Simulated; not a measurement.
## What other settings do to the phonons of AlInH6 (built on the sites of a database entry of AlH3)

Which inputs matter for the phonons of AlInH6 (built on the sites of a database entry of AlH3), and which break the run?

Method: DFT PBEsol, scalar-relativistic, plane waves, PAW.

The structure was built from a prototype and need not be the compound's stable phase.

## Step 1: Starting point

It takes space group R-3 (No. 148, trigonal). Conventional cell: a = 4.606 Å, b = 4.606 Å, c = 12.478 Å, α = 90.00°, β = 90.00°, γ = 120.00°. Al has 6 H at 1.75 Å nearest. In has 6 H at 1.91 Å nearest. Nearest to H lie 1 Al at 1.75 Å and 1 In at 1.91 Å. Farther neighbours are not listed.

## Step 2: Modes at Γ

The cell comes from relaxations at this level that are not shown. The zone centre comes first: it holds the modes that light can see, as far as symmetry allows. The response to a homogeneous field gives the Born charges and the dielectric tensor, and its change with displacement the Raman tensors.

File input.yaml:

```yaml
crystal:
  lattice:
    - [2.3028980635, 1.3295771717, 4.1594439441]
    - [-2.3028980635, 1.3295771717, 4.1594439441]
    - [0.0, -2.6591592788, 4.1594423665]
  atoms:
    - { symbol: Al, position: [0.0, 0.0, 0.0] }
    - { symbol: In, position: [0.5, 0.5, 0.5] }
    - { symbol: H, position: [0.9165814507, 0.6106356623, 0.2351242683] }
    - { symbol: H, position: [0.2351242683, 0.9165814507, 0.6106356623] }
    - { symbol: H, position: [0.6106356623, 0.2351242683, 0.9165814507] }
    - { symbol: H, position: [0.0834185493, 0.3893643377, 0.7648757317] }
    - { symbol: H, position: [0.7648757317, 0.0834185493, 0.3893643377] }
    - { symbol: H, position: [0.3893643377, 0.7648757317, 0.0834185493] }
kpoints:
  mp_grid: { grid: [9, 9, 9] }
hamiltonian:
  xc: pbesol
scf:
  occupations: { method: fixed }
output:
  eigenvalues: true
phonons:
  method: dfpt
  dielectric: true
  rigid_motions: translations
  raman: true
```

Command:

```console
> dft run input.yaml --threads 8 --pin off --max-ram 14336MiB --backend cpu --events-out ev --progress --plain --runs-dir out
```

Numbers of over 12 decimals in the logs are rounded to 6 here.

Output:

```text
Engine: dft, aarch64-unknown-linux-gnu
Pseudopotentials: kind: paw
Pseudopotential: Al, paw, valence charge 3, recommended cutoff 420 eV (normal), Al.paw
Pseudopotential: In, paw, valence charge 13, recommended cutoff 420 eV (normal), In.paw
Pseudopotential: H, paw, valence charge 1, recommended cutoff 420 eV (normal), H.paw
Functional definition: PBEsol
  exchange = pbesol_x
  correlation = pbesol_c
Crystal: 8 atoms, lattice volume = 76.414 Å³
Basis set: ecut = 420 eV, 1513 PW (Γ), exchange–correlation on 72×72×72 points (8 copies of the dense FFT grid, shifted against one another)
Bands: 19, of which v1, the nominal top of the filled ones, is band 11 counted from 1 (10 counted from 0)
Symmetry: 6 space group operations
k-points: 365 of 729 (irreducible under 1 space group operation, time reversal used)
Non-local potential: Al, projectors of the file, l = 0: 2, l = 1: 2, l = 2: 1
Non-local potential: In, projectors of the file, l = 0: 2, l = 1: 2, l = 2: 2, l = 3: 2
Non-local potential: H, projectors of the file, l = 0: 2, l = 1: 1
PAW form: soft (Blöchl's): semilocal exchange-correlation on the pseudo side does not see the compensation charge
PAW frozen core: Al, regenerated for the run's functional, and the local potential with it (the file was generated under x = pbe(κ = 0.804, μ = 0.219515), c = pbe(β = 0.066725))
PAW frozen core: In, regenerated for the run's functional, and the local potential with it (the file was generated under x = pbe(κ = 0.804, μ = 0.219515), c = pbe(β = 0.066725))
PAW one-centre angular grid: Al, 110 points (default); XC on 64 Gauss nodes
PAW one-centre angular grid: In, 590 points (default); XC on 64 Gauss nodes
PAW one-centre angular grid: H, 110 points (default); XC on 64 Gauss nodes
Initial density: superposition of atomic densities (neutral atoms: chi_scale 0, normalization atom), corrected by the library's trained network
Initial wavefunctions: pseudopotential atomic-orbital guess
Functional: x = pbesol(κ = 0.804, μ = 0.123457), c = pbesol(β = 0.046)
SCF iter   1: F=—  HF=-6142.452101 eV  |F-HF|=—  |Δ(HF+E_count)|=         —  Δρ=8.09e-3  dr2=4.10e-2  ethr=1.77e-3  ⟨swp⟩=4.9  Hψ=31223  notcnv=0  defer=2157
preconditioner: auto → none  [insulator: Δε(μ)=0.440 eV  Ē_g=15.054 eV  n_scr=14 (ndim 8)  ℏωp=19.9 eV  f_vac=0.000  ε∞_Penn≈2.8]
SCF iter   2: F=—  HF=-6142.439327 eV  |F-HF|=—  |Δ(HF+E_count)|=   1.28e-2  Δρ=2.87e-3  dr2=4.33e-3  ethr=1.86e-4  ⟨swp⟩=2.0  Hψ=10570  notcnv=0  defer=2189
SCF iter   3: F=—  HF=-6142.438318 eV  |F-HF|=—  |Δ(HF+E_count)|=   1.01e-3  Δρ=7.89e-4  dr2=5.09e-4  ethr=1.97e-5  ⟨swp⟩=2.0  Hψ=10739  notcnv=0  defer=2188
SCF iter   4: F=—  HF=-6142.438158 eV  |F-HF|=—  |Δ(HF+E_count)|=   1.61e-4  Δρ=1.60e-4  dr2=1.27e-5  ethr=2.31e-6  ⟨swp⟩=2.0  Hψ=10729  notcnv=0  defer=2188
SCF iter   5: F=—  HF=-6142.438160 eV  |F-HF|=—  |Δ(HF+E_count)|=   1.93e-6  Δρ=2.42e-5  dr2=2.78e-7  ethr=5.75e-8  ⟨swp⟩=2.0  Hψ=10007  notcnv=0  defer=1077
SCF iter   6: F=—  HF=-6142.438160 eV  |F-HF|=—  |Δ(HF+E_count)|=   7.73e-7  Δρ=4.72e-6  dr2=1.12e-8  ethr=1.26e-9  ⟨swp⟩=2.1  Hψ=9730  notcnv=0  defer=943
SCF iter   7: F=—  HF=-6142.438160 eV  |F-HF|=—  |Δ(HF+E_count)|=   2.99e-9  Δρ=1.07e-6  dr2=5.40e-10  ethr=5.08e-11  ⟨swp⟩=2.1  Hψ=9804  notcnv=0  defer=943
SCF iter   8: F=-6142.438160 eV  HF=-6142.438160 eV  |F-HF|=1.82e-12  |Δ(HF+E_count)|=  1.80e-10  Δρ=6.76e-8  dr2=4.15e-12  ethr=1.00e-12  ⟨swp⟩=11.6  Hψ=47051  notcnv=0
SCF 1 converged in 8 iterations: F = -6142.438160 eV  dr2 = 4.15e-12
  greatest PAW one-centre occupation: 0.984 electrons in one spin orbital (limit 2), on the In atom at site 1 (counted from 0), in its partial waves of l = 2
NSCF: frozen V_eff on 25 k-points
DFPT response loops at Γ: preconditioner auto → Resta (q_TF=auto, 2.217 Å⁻¹)  ε∞=11.0 (no band partly filled); β = 1.00, the filter's whole step (`scf.mixing.beta` (0.50) is not read by the response loops at its default; to damp them type it under 1.00, their step now; it binds the ground state too); Broyden in place of MSR1
── the response to a field inside a basis, on 10×10×10 k-points: an SCF that follows is theirs, and a resumed run solves both again ──
Bands: 12, of which v1, the nominal top of the filled ones, is band 11 counted from 1 (10 counted from 0)
k-points: 170
Initial density: handed on by an earlier stage of this run
Initial wavefunctions: pseudopotential atomic-orbital guess (no wavefunctions were taken with the density)
Eigensolver: Dense (170 Hₖ)
SCF iter   1: F=—  HF=-6142.435475 eV  |F-HF|=—  |Δ(HF+E_count)|=         —  Δρ=2.18e-4  dr2=5.93e-6  ethr=1.00e-1
preconditioner: auto → none  [insulator: Δε(μ)=0.556 eV  Ē_g=11.290 eV  n_scr=14 (ndim 8)  ℏωp=19.9 eV  f_vac=0.000  ε∞_Penn≈4.1]
SCF iter   2: F=—  HF=-6142.435483 eV  |F-HF|=—  |Δ(HF+E_count)|=   7.35e-6  Δρ=1.09e-4  dr2=1.47e-6  ethr=2.70e-8
SCF iter   3: F=—  HF=-6142.435485 eV  |F-HF|=—  |Δ(HF+E_count)|=   2.78e-6  Δρ=7.22e-6  dr2=6.36e-8  ethr=6.70e-9
SCF iter   4: F=—  HF=-6142.435485 eV  |F-HF|=—  |Δ(HF+E_count)|=   1.83e-8  Δρ=1.85e-6  dr2=3.09e-9  ethr=2.89e-10
SCF iter   5: F=-6142.435485 eV  HF=-6142.435485 eV  |F-HF|=2.36e-11  |Δ(HF+E_count)|=  5.51e-10  Δρ=2.74e-7  dr2=6.91e-11  ethr=1.40e-11
SCF 1 converged in 5 iterations: F = -6142.435485 eV  dr2 = 6.91e-11
DFPT response loops at Γ: preconditioner auto → Resta (q_TF=auto, 2.217 Å⁻¹)  ε∞=10.4 (no band partly filled); β = 1.00, the filter's whole step (`scf.mixing.beta` (0.50) is not read by the response loops at its default; to damp them type it under 1.00, their step now; it binds the ground state too); Broyden in place of MSR1
DFPT response loops at Γ: mixed as the last ones told, above
SCF converged after 8 iterations
Free energy (F): -6142.438160 eV
Harris-Foulkes:  -6142.438160 eV  (|F-HF|=1.82e-12)
Internal energy: -6142.438160 eV  (E = F + TS)
E sigma→0 (E₀):  -6142.438160 eV
Fermi energy:    3.193082 eV
--- Per-component energies (eV) ---
  E_band       = -106.194919
  E_kinetic    = 348.091056
  E_local      = -1545.623272  (includes V_loc(G=0)·N_el)
  E_nonlocal   = 388.097195
  E_hartree    = 606.833809
  E_xc         = -304.289443
  E_vxc        = -196.295565  (∫ρ·V_xc dr)
  E_paw        = -4544.309078  (= ΣΔE_a)
  E_vpaw       = -314.124903  (= ΣTr[D̂ρ^β])
  E_aug_tail   = -0.007013  (compensation charges beyond the density's cutoff)
  E_ewald      = -1091.486455
  E_core_change = 0.255042  (= ΣΔE_core)
  E_smearing   = -0.000000  (= −TS)
  E_closure    = -0.000000  (closes the sum)
  Σ components = -6142.438160   (vs F -6142.438160, Δ=0.00e0)
--- Band table (eV; the first three rows and the last of 365) ---
[...]
ε∞ (high-frequency dielectric tensor):
        5.803593    -0.000000    -0.000000
       -0.000000     5.803593    -0.000000
       -0.000000    -0.000000     6.274060
  ε⁰ (static dielectric tensor: ions relaxed, cell fixed):
       18.463075     0.000000     0.000000
        0.000000    18.463075    -0.000002
        0.000000    -0.000002    23.205286
  ε⁰ − ε∞ (ionic part):
       12.659482     0.000000     0.000000
        0.000000    12.659482    -0.000002
        0.000000    -0.000002    16.931226
  softest optical mode at Γ: 177.17 cm⁻¹; the repairs (sum rule, projections) moved no ω² at Γ by more than (31.14 cm⁻¹)²
  Born effective charges Z* (e; rows j = field, columns β = displacement):
    site 0:
         2.71032    0.97821    0.00000
        -0.97821    2.71032   -0.00000
        -0.00000   -0.00000    3.16053
    site 1:
         3.08509   -0.58253   -0.00000
         0.58253    3.08509   -0.00000
         0.00000   -0.00000    3.31484
    site 2:
        -0.67535   -0.06336   -0.01427
         0.06854   -1.25645   -0.48929
         0.05094   -0.49136   -1.07923
    site 3:
        -1.10893   -0.31887    0.43087
        -0.18697   -0.82287    0.23229
         0.40007    0.28979   -1.07923
    site 4:
        -1.11342    0.18438   -0.41660
         0.31628   -0.81838    0.25700
        -0.45100    0.20157   -1.07923
    site 5:
        -0.67535   -0.06336   -0.01427
         0.06854   -1.25645   -0.48929
         0.05094   -0.49136   -1.07923
    site 6:
        -1.10893   -0.31887    0.43087
        -0.18697   -0.82287    0.23229
         0.40007    0.28979   -1.07923
    site 7:
        -1.11342    0.18438   -0.41660
         0.31628   -0.81838    0.25700
        -0.45100    0.20157   -1.07923
  Z* charge neutrality: 1.503e-3 e pre-enforcement
  solved inside a basis spanned on kpoints, on 10×10×10 k-points transformed towards the longest dipole: ε∞ is read to err by 2.2e-2, Z* by 1.5e-2 e (field_mesh: kpoints solves on kpoints); Z* is corrected for what the basis lacks
  Raman tensors (in the event stream and the table raman_tensors.tsv): an entry may err by 6.7e-1 Å², one of the second-order susceptibility by 3.0e-19 pm/V (basis, points and sum rule); their sum over the sites missed zero by 8.882e-16 Å² ahead of its enforcement
  optical modes at Γ without the LO–TO term, one row a degenerate level:
      ω (cm⁻¹)  modes    IR ((D/Å)²/amu)  static Raman (Å⁴/amu)  depolarisation
        177.17      2            15.0699                 0.0000               —
        228.77      1             7.1999                 0.0000               —
        452.16      1            85.5446                 0.0000               —
        455.14      2             0.0000               332.2465           0.750
        521.69      2            52.9294                 0.0000               —
        743.44      1             0.0000               706.0557           0.201
        784.85      1             0.0000              4526.7762           0.005
        791.72      2           102.5098                 0.0000               —
        899.68      1             0.0873                 0.0000               —
        942.37      2             0.0000               659.0506           0.750
       1190.54      2             0.0000              1761.7301           0.750
       1485.02      1           111.3776                 0.0000               —
       1528.50      2           161.1796                 0.0000               —
       1771.14      1             0.0000                18.7855           0.441
  optical modes at Γ + LO–TO along q̂ = [1.0000, 0.0000, 0.0000]:
      ω (cm⁻¹)  modes    IR ((D/Å)²/amu)  static Raman (Å⁴/amu)  depolarisation
        177.17      1             7.5349                 0.0000               —
        219.40      1             1.5691                 0.0000               —
        228.77      1             7.1999                 0.0000               —
        452.16      1            85.5446                 0.0000               —
        455.14      2             0.0000               332.2465           0.750
        521.69      1            26.4647                 0.0000               —
        581.48      1             6.3597                 0.0000               —
        743.44      1             0.0000               706.0557           0.201
        784.85      1             0.0000              4526.7762           0.005
        791.72      1            51.2549                 0.0000               —
        899.68      1             0.0873                 0.0000               —
        933.36      1            44.0906                 0.0000               —
        942.37      2             0.0000               659.0506           0.750
       1190.54      2             0.0000              1761.7301           0.750
       1485.02      1           111.3776                 0.0000               —
       1528.50      1            80.5898                 0.0000               —
       1675.37      1           113.8249                 0.0000               —
       1771.14      1             0.0000                18.7855           0.441
  optical modes at Γ + LO–TO along q̂ = [0.0000, 1.0000, 0.0000]:
      ω (cm⁻¹)  modes    IR ((D/Å)²/amu)  static Raman (Å⁴/amu)  depolarisation
        177.17      1             7.5349                 0.0000               —
        219.40      1             1.5691                 0.0000               —
        228.77      1             7.1999                 0.0000               —
        452.16      1            85.5446                 0.0000               —
        455.14      2             0.0000               332.2465           0.750
        521.69      1            26.4647                 0.0000               —
        581.48      1             6.3597                 0.0000               —
        743.44      1             0.0000               706.0557           0.201
        784.85      1             0.0000              4526.7762           0.005
        791.72      1            51.2549                 0.0000               —
        899.68      1             0.0873                 0.0000               —
        933.36      1            44.0906                 0.0000               —
        942.37      2             0.0000               659.0506           0.750
       1190.54      2             0.0000              1761.7301           0.750
       1485.02      1           111.3776                 0.0000               —
       1528.50      1            80.5898                 0.0000               —
       1675.37      1           113.8249                 0.0000               —
       1771.14      1             0.0000                18.7855           0.441
  optical modes at Γ + LO–TO along q̂ = [0.0000, 0.0000, 1.0000]:
      ω (cm⁻¹)  modes    IR ((D/Å)²/amu)  static Raman (Å⁴/amu)  depolarisation
        177.17      2            15.0699                 0.0000               —
        246.16      1             0.4608                 0.0000               —
        455.14      2             0.0000               332.2465           0.750
        521.69      2            52.9294                 0.0000               —
        717.67      1            52.6149                 0.0000               —
        743.44      1             0.0000               706.0557           0.201
        784.85      1             0.0000              4526.7762           0.005
        791.72      2           102.5098                 0.0000               —
        899.99      1             0.1862                 0.0000               —
        942.37      2             0.0000               659.0506           0.750
       1190.54      2             0.0000              1761.7301           0.750
       1528.50      2           161.1796                 0.0000               —
       1671.63      1           150.9476                 0.0000               —
       1771.14      1             0.0000                18.7855           0.441
```

Run time: 3 min. Hardware: 8 threads of Arm Neoverse V2, shared host; peak memory 2.3 GiB; 23 min of CPU time.

This step gave:

```yaml
gap_on_the_k_mesh: 0.4916 eV
volume_per_atom: 9.552 Å³
sum_rule_residual_before_enforcement: 4.94e-5 eV/Å²
miss_of_the_charge_sum_rule: 0.001503 e
estimated_error_of_the_dielectric_tensor: 0.02152
estimated_error_of_the_born_charges: 0.01533 e
point_group: -3
highest_optical_mode_at_the_zone_centre_no_lo_to_term: 1771 cm⁻¹
lowest_optical_zone_centre_mode: 177.2 cm⁻¹
mean_high_frequency_dielectric_constant: 5.960
largest_born_charge_third_of_the_trace: 3.162 e
mean_static_dielectric_constant: 20.04
top_of_the_zone_centre_spectrum_with_the_field: 1771 cm⁻¹
```

Without the LO-TO term. Patterns of degenerate modes are one choice out of their space. Modes at Γ, with each element's share of the kinetic energy:

```csv
mode,frequency (cm⁻¹),symmetry,Al %,In %,H %
1,0.0,acoustic,18,78,4
2,0.0,acoustic,18,78,4
3,0.0,acoustic,18,78,4
4,177.2,Eu,67,21,12
5,177.2,Eu,67,21,12
6,228.8,Au,60,21,18
7,452.2,Au,17,0,83
8,455.1,Eg,0,0,100
9,455.1,Eg,0,0,100
10,521.7,Eu,5,0,95
11,521.7,Eu,5,0,95
12,743.4,Ag,0,0,100
13,784.9,Ag,0,0,100
14,791.7,Eu,8,1,91
15,791.7,Eu,8,1,91
16,899.7,Au,3,1,96
17,942.4,Eg,0,0,100
18,942.4,Eg,0,0,100
19,1190.5,Eg,0,0,100
20,1190.5,Eg,0,0,100
21,1485.0,Au,1,0,99
22,1528.5,Eu,1,0,99
23,1528.5,Eu,1,0,99
24,1771.1,Ag,0,0,100
```

Displacements in mode 4 (177.2 cm⁻¹), the largest set to 1:
```
Al1  0.00  1.00  0.00
In2  0.03 -0.27  0.00
H3  -0.86  0.62 -0.17
H4  -0.36  0.86 -0.10
H5  -0.40  0.31  0.27
H6  -0.86  0.62 -0.17
H7  -0.36  0.86 -0.10
H8  -0.40  0.31  0.27
```

Displacements in mode 16 (899.7 cm⁻¹), the largest set to 1:
```
Al1  0.00  0.00  0.08
In2  0.00  0.00 -0.02
H3   1.00  0.09  0.01
H4  -0.58  0.82  0.01
H5  -0.42 -0.91  0.01
H6   1.00  0.09  0.01
H7  -0.58  0.82  0.01
H8  -0.42 -0.91  0.01
```

Before it was imposed, the acoustic sum rule was missed by 4.9e-5 eV/Å² and the charge sum rule by 0.0015 e. Small misses are needed for a sound result but don't prove that mesh and cutoff are converged. The lowest optical mode is real, 177 cm⁻¹.

(Part 1 of 3 ends here.)

[Logs are printed without paths, hosts, clocks, repeated set-up lines and the standing remarks that a program may print on its own settings, such as how far it seeks lower states.]

[Hosts, paths, dates, database ids (printed as entryN), source tags and the programs' standing remarks are cut or masked in the printed files.]
